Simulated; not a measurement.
## AlNO4 (built on the sites of a database entry of AlAsO4): the cell at rest

Task: relax AlNO4 (built on the sites of a database entry of AlAsO4) tightly.

Method: DFT r2SCAN, scalar-relativistic, plane waves, PAW.

The structure was built from a prototype and need not be the compound's stable phase.

## (1) The starting structure

The structure is tetragonal, space group I-4 (No. 82). Conventional cell: a = 4.475 Å, b = 4.475 Å, c = 6.065 Å, α = 90.00°, β = 90.00°, γ = 90.00°. Nearest to Al lie 4 O at 1.75 Å. N has 4 O at 1.88 Å nearest. O has 1 Al at 1.75 Å nearest. Farther neighbours and most contacts between anions are not listed.

Coordinates:

```cif
data_structure
_symmetry_space_group_name_H-M 'I-4'
_symmetry_Int_Tables_number 82
_cell_length_a 4.4755
_cell_length_b 4.4755
_cell_length_c 6.0647
_cell_angle_alpha 90.000
_cell_angle_beta 90.000
_cell_angle_gamma 90.000
_cell_volume 121.48
loop_
_atom_site_label
_atom_site_type_symbol
_atom_site_symmetry_multiplicity
_atom_site_Wyckoff_symbol
_atom_site_fract_x
_atom_site_fract_y
_atom_site_fract_z
_atom_site_occupancy
Al1 Al 2 a 0.00000 0.00000 0.00000 1
N1 N 2 d 0.50000 0.00000 0.25000 1
O1 O 8 g 0.23200 0.27100 0.11800 1
```

## (2) Probe on a coarse mesh

A quick single point on a coarse mesh tells whether the cell has a gap and how far it is from rest, which sets the k mesh and smearing that follow.

input.yaml

```yaml
crystal:
  lattice:
    - [-2.23774, 2.23774, 3.03236]
    - [2.23774, -2.23774, 3.03236]
    - [2.23774, 2.23774, -3.03236]
  atoms:
    - { symbol: Al, position: [0.0, 0.0, 0.0] }
    - { symbol: "N", position: [0.25, 0.75, 0.5] }
    - { symbol: O, position: [0.389, 0.35, 0.503] }
    - { symbol: O, position: [0.65, 0.153, 0.039] }
    - { symbol: O, position: [0.847, 0.886, 0.497] }
    - { symbol: O, position: [0.114, 0.611, 0.961] }
kpoints:
  mp_grid: { grid: [6, 6, 6] }
hamiltonian:
  xc: r2scan
scf:
  occupations: { method: gaussian, width: 0.1 }
output:
  forces: true
  stress: true
  eigenvalues: true
```

Run with:

```sh
> dft run input.yaml --threads 8 --pin off --max-ram 14336MiB --backend cpu --events-out ev --progress --plain --runs-dir out
```

Numbers of over 12 decimals in the logs are rounded to 6 here.

Output:

```text
Engine: dft, x86_64-unknown-linux-gnu
Pseudopotentials: kind: paw
Pseudopotential: Al, paw, valence charge 3, recommended cutoff 500 eV (meta_gga), Al.paw
Pseudopotential: N, paw, valence charge 5, recommended cutoff 500 eV (meta_gga), N.paw
Pseudopotential: O, paw, valence charge 6, recommended cutoff 500 eV (meta_gga), O.paw
Functional definition: r2SCAN
  parameter k0 = 0.174
[...]
k-point 0: bands = [... 12 lower, 1.4240, 2.8013, 2.8013, 3.2297, 3.3204, 5.0527, 6.8327, 6.8327, ... 2 higher]
  k-point 1: bands = [... 12 lower, 1.6740, 2.0644, 2.6956, 3.1758, 3.7398, 5.1013, 6.4367, 6.8275, ... 2 higher]
  k-point 2: bands = [... 12 lower, 1.9716, 2.0603, 2.7045, 2.9060, 3.7347, 4.8294, 6.0309, 6.8258, ... 2 higher]
  k-point 35: bands = [... 12 lower, 1.1351, 2.5151, 2.6776, 2.6776, 2.6929, 5.1645, 5.9340, 5.9340, ... 2 higher]
[key lines of the parts left out:]
SCF converged after 9 iterations
Free energy (F): -3187.162747 eV
Fermi energy:    3.164913 eV
P = ⅓ Tr σ = -11.0408 GPa (-110.408 kbar)
```

Elapsed: 1.8 s, on 8 threads of Intel Xeon Platinum 8259CL at 2.50GHz (Skylake/Cascade Lake), shared host; peak memory 0.62 GiB; 12 s of CPU time.

Numbers from this step:

```yaml
pressure: -11.04 GPa
volume_per_atom: 10.12 Å³
gap_on_the_k_mesh: 0 eV
```

The coarse mesh shows no gap and a pressure of -11.0 GPa.

## (3) Coarse relaxation

The start is far from rest, so a relaxation with loose tolerances brings it close first.

input.yaml, as its differences from that of step 2:

```diff
@@ -22 +22,6 @@
   eigenvalues: true
+relax:
+  adjacent_minimum: "off"
+  f_tol: 0.05
+  max_steps: 80
+  cell: { stress_tol: 0.5 }
```

Output:

```text
[...]
Crystal: 6 atoms, lattice volume = 60.738 Å³
Basis set: ecut = 500 eV, 1511 PW (Γ), exchange–correlation on 128×128×128 points (64 copies of the dense FFT grid, shifted against one another)
Bands: 22, of which v1, the nominal top of the filled ones, is band 16 counted from 1 (15 counted from 0)
Symmetry: 4 space group operations
[...]
- [2.246411, -2.246411, 3.221422]
    - [2.246411, 2.246411, -3.221422]
  atoms:
    - { symbol: Al, position: [-9.666806294782245e-19, -7.24426799166056e-19, -1.4050722158105789e-18] }
    - { symbol: N, position: [0.250000, 0.750000, 0.500000] }
    - { symbol: O, position: [0.294730, 0.438609, 0.469408] }
    - { symbol: O, position: [0.561391, 0.030800, -0.143879] }
    - { symbol: O, position: [0.969200, 0.825321, 0.530592] }
    - { symbol: O, position: [0.174679, 0.705270, 1.143879] }
[key lines of the parts left out:]
SCF converged after 4 iterations
Free energy (F): -3195.789130 eV
Fermi energy:    5.684593 eV
P = ⅓ Tr σ = -0.1714 GPa (-1.714 kbar)
```

It took 16 s on 8 threads; peak memory 0.73 GiB; 1.8 min of CPU time.

Relaxation path:

```
step  energy less that of the first step (eV)  largest force component (eV/Å)  pressure (GPa)  volume (Å³)
   1                                   0.0000                          3.0796          -11.04        60.74
   2                                  -3.6725                          3.2725          -17.49        60.64
   3                                  -7.3037                          2.6694          -11.78        58.31
   4                                  -7.7409                          3.3915           19.67        57.56
   5                                  -8.4897                          0.9362            6.99        60.22
   6                                  -8.6170                          0.1188           -0.41        64.58
   7                                  -8.6221                          0.0954           -0.10        64.72
   8                                  -8.6234                          0.0294           -0.20        65.03
  9*                                  -8.6264                          0.0305           -0.17        65.03
```

Relaxation steps marked * repeat the geometry before them on a plane-wave basis chosen anew for their cell, so energy and pressure can jump there.

The run keeps the 4 symmetry operations that it works with, so distortions that break them were not tested.

```
conventional cell, symmetrised  before  after  change
                         a (Å)   4.475  4.493  +0.4 %
                         b (Å)   4.475  4.493  +0.4 %
                         c (Å)   6.065  6.443  +6.2 %
              volume (Å³/atom)   10.12  10.84  +7.1 %
```

The atoms that moved most (Å, as changes of fractional coordinates times the final cell):

```
atom      dx      dy      dz  length
  O4  -0.486  -0.335  -0.090   0.598
  O3   0.335  -0.486   0.090   0.598
  O5  -0.335   0.486   0.090   0.598
  O6   0.486   0.335  -0.090   0.598
```

The relaxed structure:

```
Al N O
1.0
    -2.24641    2.24641    3.22142
     2.24641   -2.24641    3.22142
     2.24641    2.24641   -3.22142
Al N O
1 1 4
Direct
  0.00000 0.00000 0.00000
  0.25000 0.75000 0.50000
  0.29473 0.43861 0.46941
  0.56139 0.03080 0.85612
  0.96920 0.82532 0.53059
  0.17468 0.70527 0.14388
```

Numbers from this step:

| Quantity | Value |
| --- | --- |
| pressure | -0.1714 GPa |
| gap on the k-mesh | 6.730 eV |
| volume per atom | 10.84 Å³ |
| direct gap on mesh | 7.309 eV |

In this step the volume went from 10.12 to 10.84 Å³/atom.

## (4) Bringing the structure to rest

The cell and atoms are relaxed, since residual forces and stress would shift the frequencies.

input.yaml

```yaml
crystal:
  lattice:
    - [-2.2464105111, 2.2464105111, 3.2214215596]
    - [2.2464105111, -2.2464105111, 3.2214215596]
    - [2.2464105111, 2.2464105111, -3.2214215596]
  atoms:
    - { symbol: Al, position: [0.0, 0.0, 0.0] }
    - { symbol: "N", position: [0.25, 0.75, 0.5] }
    - { symbol: O, position: [0.2947295362, 0.4386085126, 0.4694081405] }
    - { symbol: O, position: [0.5613914874, 0.0307996279, -0.1438789764] }
    - { symbol: O, position: [0.9692003721, 0.8253213957, 0.5305918595] }
    - { symbol: O, position: [0.1746786043, 0.7052704638, 1.1438789764] }
kpoints:
  mp_grid: { grid: [6, 6, 6] }
hamiltonian:
  xc: r2scan
scf:
  occupations: { method: gaussian, width: 0.02 }
output:
  forces: true
  stress: true
  eigenvalues: true
relax:
  adjacent_minimum: "off"
  f_tol: 0.005
  max_steps: 80
  cell: { stress_tol: 0.05 }
```

Output:

```text
[...]
Crystal: 6 atoms, lattice volume = 65.026 Å³
Basis set: ecut = 500 eV, 1647 PW (Γ), exchange–correlation on 144×144×144 points (64 copies of the dense FFT grid, shifted against one another)
Bands: 22, of which v1, the nominal top of the filled ones, is band 16 counted from 1 (15 counted from 0)
[... 1 set-up line as in the run before ...]
[...]
k-points: 36 of 216 (time reversal used)
[...]
SCF iter   1: F=—  HF=-3195.669595 eV  |F-HF|=—  |Δ(HF+E_count)|=         —  Δρ=1.26e-2  dr2=6.40e-2  dr2_τ=5.22e-1  ethr=1.77e-3  ⟨swp⟩=6.0  Hψ=4106  notcnv=0
[...]
SCF iter   7: F=-3195.789130 eV  HF=-3195.789130 eV  |F-HF|=3.95e-9  |Δ(HF+E_count)|=   2.18e-7  Δρ=5.08e-6  dr2=4.82e-9  dr2_τ=9.15e-10  ethr=3.13e-10  ⟨swp⟩=8.7  Hψ=3547  notcnv=0
SCF 1 converged in 7 iterations: F = -3195.789130 eV  dr2 = 4.82e-9
[...]
relax step   1: F+E_penalty+E_count = -3195.78913046 eV  Δ(F+E_penalty+E_count) = +0.000e0 eV  max|allowed force component| = 3.044e-2 eV/Å  Δτ_max = 0.0000 Å  P = -0.171 GPa  Ω = 65.026 Å³  (7 SCF iters, dr2 threshold 1.00e-7 eV, accepted)
Crystal: 6 atoms, lattice volume = 65.032 Å³
[...]
SCF iter   5: F=-3195.789342 eV  HF=-3195.789342 eV  |F-HF|=4.44e-9  |Δ(HF+E_count)|=   6.89e-9  Δρ=8.10e-6  dr2=1.12e-8  dr2_τ=2.29e-9  ethr=2.60e-10  ⟨swp⟩=4.0  Hψ=2544  notcnv=0
SCF 2 converged in 5 iterations: F = -3195.789342 eV  dr2 = 1.12e-8
relax step   2: F+E_penalty+E_count = -3195.78934195 eV  Δ(F+E_penalty+E_count) = -2.115e-4 eV  max|allowed force component| = 1.710e-2 eV/Å  Δτ_max = 0.0018 Å  P = -0.097 GPa  Ω = 65.032 Å³  energy of the carried Pulay correction = -3.839e-6 eV  (5 SCF iters, dr2 threshold 8.31e-8 eV, accepted)
Crystal: 6 atoms, lattice volume = 65.078 Å³
[...]
SCF iter   6: F=-3195.789535 eV  HF=-3195.789535 eV  |F-HF|=8.70e-10  |Δ(HF+E_count)|=   4.52e-8  Δρ=5.51e-6  dr2=7.87e-9  dr2_τ=1.42e-9  ethr=1.10e-10  ⟨swp⟩=4.0  Hψ=2612  notcnv=0
SCF 3 converged in 6 iterations: F = -3195.789535 eV  dr2 = 7.87e-9
relax step   3: F+E_penalty+E_count = -3195.78953499 eV  Δ(F+E_penalty+E_count) = -1.930e-4 eV  max|allowed force component| = 3.102e-3 eV/Å  Δτ_max = 0.0046 Å  P = +0.002 GPa  Ω = 65.078 Å³  energy of the carried Pulay correction = -3.352e-5 eV  (6 SCF iters, dr2 threshold 3.53e-8 eV, accepted)
[...]
SCF iter   5: F=-3195.789561 eV  HF=-3195.789561 eV  |F-HF|=1.82e-11  |Δ(HF+E_count)|=  2.88e-10  Δρ=2.14e-7  dr2=7.89e-12  dr2_τ=5.30e-12  ethr=1.00e-12  ⟨swp⟩=4.0  Hψ=2626  notcnv=0
SCF 4 converged in 5 iterations: F = -3195.789561 eV  dr2 = 7.89e-12
relax step   4: F+E_penalty+E_count = -3195.78956117 eV  Δ(F+E_penalty+E_count) = -2.618e-5 eV  max|allowed force component| = 3.086e-3 eV/Å  Δτ_max = 0.0000 Å  P = +0.002 GPa  Ω = 65.078 Å³  stress off target by 4.23e-2 GPa  SCF on the basis re-selected at this cell (its energy is not comparable with the rows above)  (5 SCF iters)
[...]
SCF converged after 5 iterations
Free energy (F): -3195.789561 eV
[...]
Internal energy: -3195.789561 eV  (E = F + TS)
E sigma→0 (E₀):  -3195.789561 eV
Fermi energy:    5.684352 eV
[...]
--- Forces (eV/Å), atoms counted from 1 ---
  atom   1  Al    -0.00000000     0.00000000     0.00000000
  atom   2  N      0.00000000     0.00000000     0.00000000
  atom   3  O     -0.00158067     0.00308557     0.00023569
  atom   4  O      0.00308557     0.00158067    -0.00023569
  atom   5  O      0.00158067    -0.00308557     0.00023569
  atom   6  O     -0.00308557    -0.00158067    -0.00023569
  max |Σ_I F_I| component: 4.86e-17 eV/Å
--- Stress (GPa, compression-positive) ---
        0.024361      -0.000041      -0.000000
        0.000041       0.024361      -0.000000
       -0.000000      -0.000000      -0.042309
  P = ⅓ Tr σ = 0.0021 GPa (0.021 kbar)
--- Band table (eV; the first three rows and the last of 36) ---
  k-point 0: bands = [... 12 lower, 1.1101, 1.4326, 1.7310, 1.7310, 9.0494, 10.6181, 11.7579, 11.7579, ... 2 higher]
  k-point 1: bands = [... 12 lower, 1.1924, 1.2711, 1.7880, 1.8602, 9.6533, 10.7876, 11.3028, 11.6273, ... 2 higher]
  k-point 2: bands = [... 12 lower, 0.9461, 1.6107, 1.9838, 2.1063, 10.1783, 10.7349, 10.9218, 11.7788, ... 2 higher]
  k-point 35: bands = [... 12 lower, 0.2882, 1.8575, 2.3193, 2.3193, 9.7591, 11.2386, 11.2386, 11.6442, ... 2 higher]
--- Relaxed structure (3 steps of the walk, 3 accepted, 1 SCFs on fresh bases) ---
[...]
cell:  # Å, volume = 65.0777 Å³
    - [-2.251937, 2.251937, 3.208188]
    - [2.251937, -2.251937, 3.208188]
    - [2.251937, 2.251937, -3.208188]
  atoms:
    - { symbol: Al, position: [0, 0, 0] }
    - { symbol: N, position: [0.250000, 0.75, 0.5] }
    - { symbol: O, position: [0.293091, 0.438421, 0.468848] }
    - { symbol: O, position: [0.561579, 0.030427, -0.145331] }
    - { symbol: O, position: [0.969573, 0.824243, 0.531152] }
    - { symbol: O, position: [0.175757, 0.706909, 1.145331] }
```

Run time: 6.8 s. Hardware: 8 threads; peak memory 0.74 GiB; 47 s of CPU time.

Step by step:

```
step  energy less that of the first step (eV)  largest force component (eV/Å)  pressure (GPa)  volume (Å³)
   1                                   0.0000                          0.0304           -0.17        65.03
   2                                  -0.0002                          0.0171           -0.10        65.03
   3                                  -0.0004                          0.0031            0.00        65.08
  4*                                  -0.0004                          0.0031            0.00        65.08
```

Relaxation steps marked * repeat the geometry before them on a plane-wave basis chosen anew for their cell, so energy and pressure can jump there.

Forces are held to the 4 operations that the run works with; a distortion that breaks them can't arise in this run.

```
conventional cell, symmetrised  before  after  change
                         a (Å)   4.493  4.504  +0.2 %
                         b (Å)   4.493  4.504  +0.2 %
                         c (Å)   6.443  6.416  -0.4 %
              volume (Å³/atom)   10.84  10.85  +0.1 %
```

The relaxed structure:

```xyz
6
Lattice="-2.2519 2.2519 3.2082 2.2519 -2.2519 3.2082 2.2519 2.2519 -3.2082" Properties=species:S:1:pos:R:3 pbc="T T T"
Al    0.0000    0.0000    0.0000
N     2.2519    0.0000    1.6041
O     1.3831    0.7285    0.8427
O    -1.5234    0.8688    2.3655
O     0.8688    1.5234    4.0509
O     3.7753    1.3831   -0.8427
```

This step gave:

- pressure: 0.002138 GPa
- volume per atom: 10.85 Å³
- direct gap on mesh: 7.318 eV

In this step the volume went from 10.84 to 10.85 Å³/atom.

## (5) Relaxing to small forces for the phonons

Phonons need a cell at rest on their own settings, so the relaxation is repeated with tight tolerances on forces and stress, using the mesh and the filling of the phonon run that follows.

input.yaml

```yaml
crystal:
  lattice:
    - [-2.2519373012, 2.2519373012, 3.2081877892]
    - [2.2519373012, -2.2519373012, 3.2081877892]
    - [2.2519373012, 2.2519373012, -3.2081877892]
  atoms:
    - { symbol: Al, position: [0.0, 0.0, 0.0] }
    - { symbol: "N", position: [0.25, 0.75, 0.5] }
    - { symbol: O, position: [0.2930905123, 0.4384211331, 0.4688479058] }
    - { symbol: O, position: [0.5615788669, 0.0304267727, -0.1453306208] }
    - { symbol: O, position: [0.9695732273, 0.8242426065, 0.5311520942] }
    - { symbol: O, position: [0.1757573935, 0.7069094877, 1.1453306208] }
kpoints:
  mp_grid: { grid: [8, 8, 8] }
hamiltonian:
  xc: r2scan
scf:
  occupations: { method: fixed }
output:
  forces: true
  stress: true
  eigenvalues: true
relax:
  adjacent_minimum: "off"
  f_tol: 0.001
  max_steps: 60
  cell: { stress_tol: 0.01 }
```

Output:

```text
[...]
Crystal: 6 atoms, lattice volume = 65.078 Å³
Basis set: ecut = 500 eV, 1647 PW (Γ), exchange–correlation on 144×144×144 points (64 copies of the dense FFT grid, shifted against one another)
Bands: 22, of which v1, the nominal top of the filled ones, is band 16 counted from 1 (15 counted from 0)
[... 1 set-up line as in the run before ...]
[...]
cell:  # Å, volume = 65.0529 Å³
    - [-2.252809, 2.252809, 3.204485]
    - [2.252809, -2.252809, 3.204485]
    - [2.252809, 2.252809, -3.204485]
  atoms:
    - { symbol: Al, position: [0, 0, 0] }
    - { symbol: N, position: [0.25, 0.75, 0.5] }
    - { symbol: O, position: [0.293021, 0.438392, 0.468935] }
    - { symbol: O, position: [0.561608, 0.030543, -0.145371] }
    - { symbol: O, position: [0.969457, 0.824086, 0.531065] }
    - { symbol: O, position: [0.175914, 0.706979, 1.145371] }
[key lines of the parts left out:]
SCF converged after 5 iterations
Free energy (F): -3195.789562 eV
Fermi energy:    2.324155 eV
P = ⅓ Tr σ = 0.0047 GPa (0.047 kbar)
```

It took 13 s on 8 threads; peak memory 0.81 GiB.

Relaxation path:

```
step  energy less that of the first step (eV)  largest force component (eV/Å)  pressure (GPa)  volume (Å³)
   1                                   0.0000                          0.0031            0.00        65.08
   2                                   0.0000                          0.0023            0.00        65.07
   3                                   0.0000                          0.0010            0.00        65.05
  4*                                   0.0000                          0.0010            0.00        65.05
```

Relaxation steps marked * repeat the geometry before them on a plane-wave basis chosen anew for their cell, so energy and pressure can jump there.

Forces are held to the 4 operations that the run works with; a distortion that breaks them can't arise in this run.

```
conventional cell, symmetrised  before  after  change
                         a (Å)   4.504  4.506  +0.0 %
                         b (Å)   4.504  4.506  +0.0 %
                         c (Å)   6.416  6.409  -0.1 %
              volume (Å³/atom)   10.85  10.84  -0.0 %
```

The relaxed structure:

```
Al N O
1.0
    -2.25281    2.25281    3.20448
     2.25281   -2.25281    3.20448
     2.25281    2.25281   -3.20448
Al N O
1 1 4
Direct
  0.00000 0.00000 0.00000
  0.25000 0.75000 0.50000
  0.29302 0.43839 0.46893
  0.56161 0.03054 0.85463
  0.96946 0.82409 0.53107
  0.17591 0.70698 0.14537
```

This step gave:

* pressure: 0.004692 GPa
* volume per atom: 10.84 Å³
* direct gap on mesh: 7.322 eV

The largest force component left is 0.97 meV/Å and the pressure is 0.005 GPa, within the tolerances set. The cell now holds 10.84 Å³/atom.

## (6) Results

```json
{
  "space group after relaxation (within 0.01 Å)": "I-4",
  "lattice constant a": "4.506 Å",
  "lattice constant b": "4.506 Å",
  "lattice constant c": "6.409 Å",
  "volume per atom": "10.8 Å³",
  "gap on the k-mesh": "6.73 eV"
}
```

In words: The largest force component left is 0.97 meV/Å and the pressure is 0.005 GPa, within the tolerances set. The cell now holds 10.84 Å³/atom. The relaxation keeps the symmetry of its start, so it says nothing on stability against lower symmetry. The starting cell was built on a prototype and not taken from a measurement, so the phase need not exist.

[Logs are printed without paths, hosts, clocks, repeated set-up lines and the standing remarks that a program may print on its own settings, such as how far it seeks lower states.]

[Hosts, paths, dates, database ids (printed as entryN), source tags and the programs' standing remarks are cut or masked in the printed files.]
